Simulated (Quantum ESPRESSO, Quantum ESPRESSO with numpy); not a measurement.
# Ba2SO (invented, CuAu-ordered zincblende type): deformation potentials from strained cells, part 3 of 3

Wanted: volume and shear deformation potentials of Ba2SO (invented, CuAu-ordered zincblende type), with elastic constants from the same runs. The cell was relaxed beforehand at this level; its volume lies 14.4 % under that of the starting entry.

Quantum ESPRESSO 7.5; DFT PBE, scalar-relativistic, plane waves, GBRV ultrasoft pseudopotentials.

So far. Step 2 (Ground state): At this level the gap is 2.15 eV on the k-mesh of the self-consistent run, which can miss the band edges. Step 3 (Effective masses): The refined gap is 2.146 eV, within a few meV of the value on the ground-state mesh. Spin–orbit coupling is left out, and with these heavy atoms it can move the edges and change the masses.

## Step 15: Strained cell: along z, -1 %

Contents of bands.in:

```
&control
  verbosity = 'high'
   calculation = 'bands'
   prefix = 'x'
   outdir = './tmp'
   pseudo_dir = './pseudo'
/
&system
  nbnd = 23
   ibrav = 0
   nat = 4
   ntyp = 3
   ecutwfc = 45.0
   ecutrho = 270.0
   occupations = 'fixed'
/
&electrons
  diago_full_acc = .true.
  diago_thr_init = 1.0d-9
   conv_thr = 1.0d-10
   mixing_beta = 0.7
   electron_maxstep = 100
/
ATOMIC_SPECIES
 O      15.9990  O.upf
 S      32.0600  S.upf
 Ba    137.3270  Ba.upf
CELL_PARAMETERS angstrom
     4.584309580    0.000000000    0.000000000
     0.000000000    4.584309580    0.000000000
     0.000000000    0.000000000    6.407323423
ATOMIC_POSITIONS crystal
 O      0.000000000   0.000000000   0.000000000
 S      0.500000000   0.500000000   0.500000000
 Ba     0.000000000   0.500000000   0.201037338
 Ba     0.500000000   0.000000000   0.798962662
K_POINTS crystal
 2
   0.000000000  0.000000000  0.000000000 1
   0.500000000  0.500000000  0.500000000 1
```

Started as:

```console
> OMP_NUM_THREADS=1 mpirun -n 4 pw.x -nk 4 -in bands.in > bands.out
```

Log:

```text
[banner, memory and clock lines left out]
Program PWSCF v.7.5

     Atomic positions and unit cell read from directory:
     ./tmp/x.save/

     Message from routine setup:
     using ibrav=0 with symmetry is DISCOURAGED, use correct ibrav instead

     Message from routine divide_et_impera:
     suboptimal parallelization: some nodes have no k-points

     G-vector sticks info

     bravais-lattice index     =            0
     lattice parameter (alat)  =       8.6631  a.u.
     unit-cell volume          =     908.7012 (a.u.)^3
     number of atoms/cell      =            4
[...]
ethr =  1.00E-09,  avg # of iterations = 27.5

     End of band structure calculation

          k = 0.0000 0.0000 0.0000 (  4621 PWs)   bands (ev):

   -21.1373 -21.0303 -10.2908  -6.8560  -6.5246  -6.5246  -6.2208  -6.1310
    -6.1310  -4.6484   3.4108   3.7337   3.7970   3.7970   4.6769   4.6769
     6.9098   8.1197   9.0318  10.2120  10.8075  10.8075  11.0708

          k = 0.5000 0.5000 0.3577 (  4624 PWs)   bands (ev):

   -21.0496 -21.0496 -10.6907  -7.2284  -6.8317  -6.4492  -6.4492  -6.2245
    -5.3952  -4.3790   3.9091   3.9091   4.0616   4.0616   4.3283   4.7414
     8.0880   8.5343   8.6360   8.6360  11.0023  11.3257  11.3257

     XML data file, pseudopotentials, collected wavefunctions
```

Wall time 2.4 s (4 MPI ranks of Arm Neoverse V2, shared host); peak memory 0.16 GiB; 9.2 s of CPU time.

From the highest filled level of the list; bands 1 to 16 are filled. Levels at the listed points:

```
 k1   k2   k3  band 14 (eV)  band 15 (eV)  band 16 (eV)  band 17 (eV)  band 18 (eV)  band 19 (eV)
  0    0    0       -0.9444       -0.0645       -0.0645         2.168         3.378          4.29
0.5  0.5  0.5       -0.6798        -0.413             0         3.347         3.793         3.895
```

## Step 16: Deformation potentials

Levels of different cells share no zero. Differences between bands need none; single edges are taken against the potential at the nuclei and a deep semicore band.

This step: DFT PBE, scalar-relativistic, plane waves, GBRV ultrasoft pseudopotentials (Quantum ESPRESSO with numpy post-processing).

This step gave:

| Quantity | Value |
| --- | --- |
| modulus for uniform scaling (Voigt) | 36.8 GPa |
| conduction volume potential | 1.23 eV, from the deepest semicore band |
| valence volume potential | 3.496 eV, from the deepest semicore band |
| longitudinal constants | 51, 51, 38 GPa, along x, y and z of the run's Cartesian frame, ions relaxed |
| effective acoustic potentials | 1.23, 3.35 eV, electrons and holes, as the scattering model takes them: the volume part, with a shear part where a uniaxial potential or b and d were obtained; below cubic symmetry the r.m.s. over the strain directions that were run, each counted once |
| bulk modulus | 36.5 GPa |
| volume deformation potential of the gap | -2.266 eV, dE_gap/dlnV |
| pressure coefficient of the gap | 60.3 meV/GPa |

Central differences at +-0.01; hydro per unit volume strain; mean over a degenerate set; potential at the nuclei: smooth potential under a Gaussian of 0.2 Å, mean over atoms; neither reference gives absolute potentials. Deformation, by row:

```
strain        band  point  kx (Å⁻¹)  ky (Å⁻¹)  kz (Å⁻¹)  dE/d(strain), from the electrostatic potential at the nuclei (eV)  the same from the deepest semicore band (eV)  lowest branch less the mean (eV)  highest branch less the mean (eV)
 hydro  conduction      Γ         0         0         0                                                              0.321                                          1.23                                 -                                  -
 hydro     valence      A    -0.685    -0.685    -0.485                                                              2.587                                         3.496                                 -                                  -
    xx  conduction      Γ         0         0         0                                                              0.737                                         1.712                                 -                                  -
    xx     valence      A    -0.685    -0.685    -0.485                                                              3.115                                          4.09                                 -                                  -
    zz  conduction      Γ         0         0         0                                                             -0.521                                         0.327                                 -                                  -
    zz     valence      A    -0.685    -0.685    -0.485                                                              1.533                                          2.38                                 -                                  -
```

One per cent more volume, by uniform scaling, moves the gap of 2.15 eV by -23 meV.

## Step 17: Outcome

```json
{
  "modulus for uniform scaling (Voigt)": "36.8 GPa",
  "conduction volume potential": "1.23 eV, from the deepest semicore band",
  "valence volume potential": "3.496 eV, from the deepest semicore band",
  "longitudinal constants": "51, 51, 38 GPa, along x, y and z of the run's Cartesian frame, ions relaxed",
  "effective acoustic potentials": "1.23, 3.35 eV, electrons and holes, as the scattering model takes them: the volume part, with a shear part where a uniaxial potential or b and d were obtained; below cubic symmetry the r.m.s. over the strain directions that were run, each counted once",
  "bulk modulus": "36.5 GPa",
  "volume deformation potential of the gap": "-2.266 eV, dE_gap/dlnV",
  "pressure coefficient of the gap": "60.3 meV/GPa"
}
```

What this shows: The gap changes by -2.27 eV per unit of uniform volume strain, and by 60 meV per GPa of hydrostatic pressure. Uniform shrinking of the cell opens the gap. Differences between bands need no reference. Shifts of a single edge depend on the reference, and neither one used here is absolute. Spin–orbit coupling is left out, which can shift and split bands of the heavier elements. The structure was built on a prototype and is not known to exist; its stability against other structures was not tested.

[Launcher and loader lines and one remark on files are left out of these logs.]

[Logs are printed without paths, hosts, clocks, repeated set-up lines and the standing remarks that a program may print on its own settings, such as how far it seeks lower states.]

[Hosts, paths, dates, database ids (printed as entryN), source tags and the programs' standing remarks are cut or masked in the printed files.]
